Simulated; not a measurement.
# Random wurtzite alloy of AlN and GaN (72 atoms) in motion, part 2 of 2

Aim: follow random wurtzite alloy of AlN and GaN (72 atoms) for a short time with forces from DFT, then look at structure and electrons in the last frame.

Kohn-Sham DFT, PBE, PAW (set soft_2), plane waves.

The cell: 27 Ga, 36 N and 9 Al. The host structure and its lattice constant were typed by rule, without a check against the phase diagram. Sampling is at Γ alone, for a cell whose shortest periodic width is 8 Å.

So far. Step 2 (Dynamics started at 600 K): Over the second half of 337 fs the temperature averages 384 K with swings of 31 K r.m.s. The conserved energy stays within 0.093 meV/atom, peak to peak. From first frame to last N has the largest mean square displacement, 0.016 Å² at the end; the farthest move is 0.21 Å. The mean temperature of 384 K lies well off the 600 K of the input: without a thermostat, part of the starting kinetic energy flows into potential energy (about half from a start near a minimum).

## Step 4: Single point at the last frame

The last frame is solved once more, with the analyses that the dynamics left out.

File input.yaml:

```yaml
crystal:
  lattice:
    - [9.5094, 0.0, 0.0]
    - [-4.7547, 8.23538, 0.0]
    - [0.0, 0.0, 10.2684]
  atoms:
    - { symbol: Ga, position: [0.0054, 0.00652, 0.99521] }
    - { symbol: "N", position: [0.11575, 0.22854, 0.06491] }
    - { symbol: Al, position: [0.11173, 0.22524, 0.25281] }
    - { symbol: "N", position: [0.01718, 0.01398, 0.30676] }
    [... 62 atom lines left out ...]
    - { symbol: Ga, position: [0.77495, 0.89531, 0.24672] }
    - { symbol: "N", position: [0.67509, 0.66356, 0.31295] }
    - { symbol: Ga, position: [0.6739, 0.67206, 0.49759] }
    - { symbol: "N", position: [0.7775, 0.89355, 0.56632] }
    - { symbol: Ga, position: [0.77353, 0.87991, 0.75661] }
    - { symbol: "N", position: [0.65487, 0.65739, 0.81501] }
kpoints:
  mp_grid: { grid: [1, 1, 1] }
hamiltonian:
  xc: pbe
scf:
  occupations: { method: fixed }
output:
  forces: true
  stress: true
  populations: intrinsic
  dos:
    method: { smearing: { sigma: 0.08 } }
    de: 0.1
    projected: { site_lists: { Al: [Al], Ga: [Ga], "N": ["N"] } }
  eigenvalues: true
  write_density: true
  write_potential: true
  volumetric_format: npy
  elf: true
```

On the command line:

```sh
$ dft run input.yaml --threads 4 --pin off --max-ram 8192MiB --backend cpu --events-out ev --progress --plain --runs-dir out
```

Numbers of over 12 decimals in the logs are rounded to 6 here.

The program printed:

```text
[...]
Crystal: 72 atoms, lattice volume = 804.155 Å³
Basis set: ecut = 420 eV, 15743 PW (Γ), exchange–correlation on 128×128×144 points (8 copies of the dense FFT grid, shifted against one another)
Bands: 351, of which v1, the nominal top of the filled ones, is band 279 counted from 1 (278 counted from 0)
Symmetry: 1 space group operations
[...]
k-points: 1
[...]
SCF iter   1: F=—  HF=-120843.242128 eV  |F-HF|=—  |Δ(HF+E_count)|=         —  Δρ=5.38e-3  dr2=2.19e-1  ethr=1.77e-3  ⟨swp⟩=5.0  Hψ=1101  notcnv=0  defer=68
[...]
SCF iter   9: F=-120843.199866 eV  HF=-120843.199866 eV  |F-HF|=1.87e-8  |Δ(HF+E_count)|=   6.61e-8  Δρ=1.91e-6  dr2=2.91e-8  ethr=1.79e-11  ⟨swp⟩=19.0  Hψ=2594  notcnv=0
SCF 1 converged in 9 iterations: F = -120843.199866 eV  dr2 = 2.91e-8
[...]
SCF converged after 9 iterations
Free energy (F): -120843.199866 eV
[...]
Internal energy: -120843.199866 eV  (E = F + TS)
E sigma→0 (E₀):  -120843.199866 eV
Fermi energy:    9.192710 eV
[...]
--- Forces (eV/Å), atoms counted from 1 ---
  atom   1  Ga    -0.38919010     0.13650638     0.70359740
  atom   2  N     -1.21768421    -0.67128334     0.49899112
  atom   3  Al     1.17769053     0.12150643    -0.71335344
  atom   4  N     -0.78261291    -1.88769583     0.18877947
  atom   5  Ga    -0.34892257     0.71332989    -0.11661486
  atom   6  N     -0.83624575    -0.89160375    -0.41239852
  atom   7  Al     0.84373545     0.80296271    -0.47977416
  atom   8  N     -0.28103514    -1.53701248     1.24981667
  atom   9  Ga     0.08561201    -1.40309218     0.57517705
  atom  10  N     -0.97157724     0.58825988    -0.50127537
  atom  11  Ga    -0.60641858     0.08183539     1.25036636
  atom  12  N     -1.18336532    -0.05970669     0.36176122
  atom  13  Ga    -0.18935691     0.69181043    -0.60221324
  atom  14  N     -0.93827413     0.03920590     0.24468954
[...]
atom  71  Ga    -1.07934079     0.53102874    -0.16006820
  atom  72  N      0.23887286     0.33683812    -0.55468050
  max |Σ_I F_I| component: 3.58e-5 eV/Å
--- Stress (GPa, compression-positive) ---
        6.634528       0.052036       0.117379
        0.052039       6.476075       0.261744
        0.117381       0.261726       5.292326
  P = ⅓ Tr σ = 6.1343 GPa (61.343 kbar)
--- Band table (eV) ---
[...]
--- intrinsic populations: 72 sites ---
  site symbol       q [e]
     0     Ga     12.2198
     1      N      5.8619
     2     Al      1.8640
[...]
71      N      5.7752
  spilling = 0.000000 (of n_electrons = 558.000000)
```

The job ended after 9.1 s (4 threads of AMD EPYC 7R13 (Zen 3), shared host; peak memory 1.2 GiB).

The run gave:

```yaml
free_energy: -120843.1999 eV
free_energy_per_atom: -1678.3778 eV/atom
scf_cycles: 9
pressure: 6.134 GPa
r_m_s_force_component: 0.7554 eV/Å
longest_force: 2.727 eV/Å
fermi_energy: 9.193 eV
spacing_of_highest_filled_and_lowest_empty_level: 2.286 eV
```

Length of the force by element:

```tsv
element	coordination	atoms	mean length of the force (eV/Å)	spread	least	most
Al	all	9	1.30	0.336	0.847	2.03
Ga	all	27	1.11	0.327	0.384	1.68
N	all	36	1.29	0.563	0.623	2.73
```

Intrinsic-atomic-orbital charges by element:

```tsv
element	coordination	atoms	mean charge (e)	spread	least	most
Al	all	9	1.13	0.0154	1.12	1.17
Ga	all	27	0.772	0.0105	0.746	0.793
N	all	36	-0.862	0.0687	-1.03	-0.769
```

Charge against the make-up of the first shell:

```tsv
Al neighbours of N	atoms	mean charge (e)
0	12	-0.781
1	13	-0.865
2	10	-0.94
3	1	-1.03
```

Density of states as counts of states in windows of 1 eV (from the Fermi level), total and the larger projections:

```tsv
from (eV)	to (eV)	total	N p	Ga p	Ga s	N s	Ga d
-14	-13	203.3	2.7	0.7	0.4	1.4	197.4
-13	-12	41.2	0.8	3.0	1.4	6.3	28.1
-12	-11	27.5	0.2	3.1	0.4	9.8	13.1
-11	-8	0.0	0.0	0.0	0.0	0.0	0.0
-8	-7	0.3	0.1	0.0	0.1	0.0	0.0
-7	-6	8.1	4.4	0.6	2.6	0.1	0.1
-6	-5	42.9	23.8	3.8	9.8	2.5	0.7
-5	-4	27.6	16.9	5.5	1.1	1.0	0.4
-4	-3	17.0	11.1	1.3	1.4	1.5	0.4
-3	-2	34.7	26.7	5.0	0.4	0.3	0.5
-2	-1	57.0	46.7	6.4	0.5	0.3	0.9
-1	0	27.5	24.7	1.6	0.0	0.0	0.6
0	1	0.9	0.9	0.0	0.0	0.0	0.0
1	2	0.0	0.0	0.0	0.0	0.0	0.0
2	3	2.0	0.1	0.0	0.8	0.9	0.0
3	4	0.0	0.0	0.0	0.0	0.0	0.0
4	5	28.1	3.8	8.6	4.7	6.1	0.1
```

The curve was stored every 0.10 eV, coarse against its broadening of 0.08 eV, so these counts are rough.

With fixed occupations the program's Fermi level is the highest filled level; weight inside the gap is the broadening of levels at its edges.

Between -16 and -14 eV lie 70 more states.

The levels nearest the highest filled one (over half full), pooled over k-points and spins:

```tsv
level less the highest filled one (eV)	occupation
-0.472	2
-0.433	2
-0.403	2
-0.0479	2
-0.0043	2
0	2
2.29	0
4.34	0
4.42	0
4.46	0
4.58	0
4.68	0
```

Electrostatic potential energy in the ac plane at fractional y = 0.002, with atoms of Ga and N and Al within 0.2 Å of it. With pseudopotentials it is smooth inside the atoms' cores, unlike the true potential.

Values in eV, 13 rows by 16 columns, each cell a mean:
```
-11  -2  10   8  -2  -2   1  11  11   0 -10  -8   6  12   5 -10
 -5   9  11  12  -1 -19   4  12  12   6 -15  -1  11  12  11   0
-35   2   6   7  -9 -31  -3   8   8  -2 -33 -14   9   6   8 -26
  4   9   4   6  11  11  10   4   5  10  10  11   9   5   9   7
 11  12  11  12  11  11  11  11  11  12  11  11  12  12  12  11
 -7   3  11  10  -1  -7  -1  10  12   5  -6  -4   7  11   8  -4
-11  -6  10   8 -10 -11 -10   8  11  -4 -12 -12   1  11   3 -12
 -3   6  12  11   4  -3   4  11  12   7  -3  -1   9  12  10   0
-29   1  10  10  -8 -32  -5  11  10   5 -28 -15  10   9  11 -10
-18   4   4   5   0 -16   2   4   1   5 -17  -7   5  -1   7  -3
 12  11   8   8  11  12  11   8   6  10  12  12   9   6  10  12
  5  10  11  11   5   2   7  11  11   9   3   5  11  12  11   7
-12  -4  10   6  -4   2  -3   9  10  -4 -12 -11   4  10   5 -11
```
Columns run along a (9.5 Å; values clipped at the 3rd and 97th percentile), rows up along c (10.3 Å). Atoms in or near the plane, at fractional coordinates: Ga at (0.01, 0.00), N at (0.02, 0.31), Ga at (0.00, 0.50), N at (0.00, 0.80), Al at (0.32, 0.01), N at (0.33, 0.31), Ga at (0.33, 0.50), N at (0.33, 0.83), Ga at (0.67, 0.00), N at (0.67, 0.31), Ga at (0.67, 0.50), N at (0.65, 0.82).

ELF in the ac plane at fractional y = 0.002, with atoms of Ga and N and Al within 0.2 Å of it. It is the smooth field of the valence electrons, not physical close to the nuclei.

Ten even steps from '_' (0.02) to '@' (0.85), each cell a mean:
```
____::::----..________..----::::..____..::::----::..__
::::::..____::**%%%%**--..____::------::::..__....::::
##**==..__..++@@@@@@@@**::__..==##%%%%##==..____--++##
##%%##--..--##%%++==%%%%--..::##%%++++%%##--..::++%%%%
..##%%==..::##@@++==%%%%--..--%%%%====%%##--..::**@@==
##@@##--::::==%%%%%%%%**::::::**%%%%%%%%**::..::++@@%%
##**==::....::--==++==::::::..--++++++==::......::++##
::............______................______..::........
____..::----::..______..::::::..________..--====::____
....::++****==::......::--====::........--**####==::..
....::++####==::......::==**++--::......--**%%##++::..
..__::--**++--..__..__::==**++::..__..__::==**++--..__
____::::::::::..____..::::--::::..______::::::::::..__
::::::..____..::::::::::..____..::::::::::..____..::::
####**--__..--**%%%%##++..____--**####**==::____::++##
**%%%%**..::**%%##**%%%%==..::**@@%%##%%##==....++%%%%
::**@@%%::--%%@@++::##%%==..::##@@++::%%%%==..::++@@##
##@@@@##::--%%@@%%##%%##--::::++@@%%##@@##--::::==%%%%
####**--....==******++--::::::::++******--::::::::==**
........::................::................::........
____..--++==--..______::--==--::..______..--==--::..__
....--++####++::____::++**##**==::....::--++****==::..
....::++##%%##::____::**%%%%##==::......--**%%##++::..
____::==**##++________++####**--..______::++##**--..__
```
Columns run along a (9.5 Å), rows up along c (10.3 Å). Atoms in or near the plane, at fractional coordinates: Ga at (0.01, 0.00), N at (0.02, 0.31), Ga at (0.00, 0.50), N at (0.00, 0.80), Al at (0.32, 0.01), N at (0.33, 0.31), Ga at (0.33, 0.50), N at (0.33, 0.83), Ga at (0.67, 0.00), N at (0.67, 0.31), Ga at (0.67, 0.50), N at (0.65, 0.82).

Mean intrinsic-atomic-orbital charges: Al +1.13, Ga +0.77, N -0.86 e. The charge on N changes by -0.080 e for each Al neighbour that takes the place of another kind, on average.

Local excerpt of 8 atoms (numbers count through the whole input) about N36, whose charge lies farthest from its element's mean; x, y, z are measured from there.

```tsv
atom	x	y	z	distance (Å)	bonds	intrinsic-atomic-orbital charge (e)	Fx	Fy	Fz (eV/Å)
N36	0.00	0.00	0.00	0.00	4	-1.03	0.35	0.59	0.01
Al27	1.56	-0.89	-0.54	1.88	4	1.12	-0.21	0.14	-0.81
Al3	-1.61	-0.83	-0.58	1.90	4	1.14	1.18	0.12	-0.71
Al35	0.12	1.81	-0.59	1.91	4	1.12	-0.94	0.28	0.38
Ga37	0.01	0.01	2.04	2.04	4	0.78	0.61	0.00	-1.21
N4	-1.50	-2.57	-0.03	2.98	4	-0.93	-0.78	-1.89	0.19
N38	0.10	1.85	2.43	3.06	4	-0.84	-2.10	1.19	1.27
N12	-3.07	0.08	0.02	3.07	4	-0.87	-1.18	-0.06	0.36
```

The column of bonds counts only the pairs N-Ga within 2.43 Å, N-Al within 2.38 Å; other neighbours, such as metal atoms beside each other in a compound, aren't counted, and periodic images can show an atom twice.

## Step 5: Summary of results

```json
{
  "mean temperature, second half": "383.7 K",
  "temperature swing, second half": "31.48 K",
  "slope of the conserved energy against time, by least squares": "-0.0222 meV/atom/ps",
  "free energy per atom": "-1678.3778 eV/atom",
  "density": "5.43 g/cm³",
  "pressure": "6.134 GPa",
  "r.m.s. force component": "0.7554 eV/Å",
  "gap (highest filled to lowest empty level)": "2.286 eV",
  "wall time of the 2 DFT runs": "16 min"
}
```

Over the second half of 337 fs the temperature averages 384 K with swings of 31 K r.m.s. The conserved energy stays within 0.093 meV/atom, peak to peak. The mean temperature of 384 K lies well off the 600 K of the input: without a thermostat, part of the starting kinetic energy flows into potential energy (about half from a start near a minimum). The run spans 0.34 ps, too short for its means to be equilibrium values. With the cutoffs above, all Al atoms have 4, all Ga atoms have 4 and all N atoms have 4 bonded neighbours. Between filled and empty levels lie 2.29 eV at Γ alone; the mesh holds the band edges only if they fold onto it, so the gap at this level can be narrower or closed, while semilocal functionals tend to narrow gaps against experiment.

Caveats: The pressure of 6.1 GPa is that of one thermal frame at a volume set beforehand, without the kinetic term.

[Logs are printed without paths, hosts, clocks, repeated set-up lines and the standing remarks that a program may print on its own settings, such as how far it seeks lower states.]

[Hosts, paths, dates, database ids (printed as entryN), source tags and the programs' standing remarks are cut or masked in the printed files.]
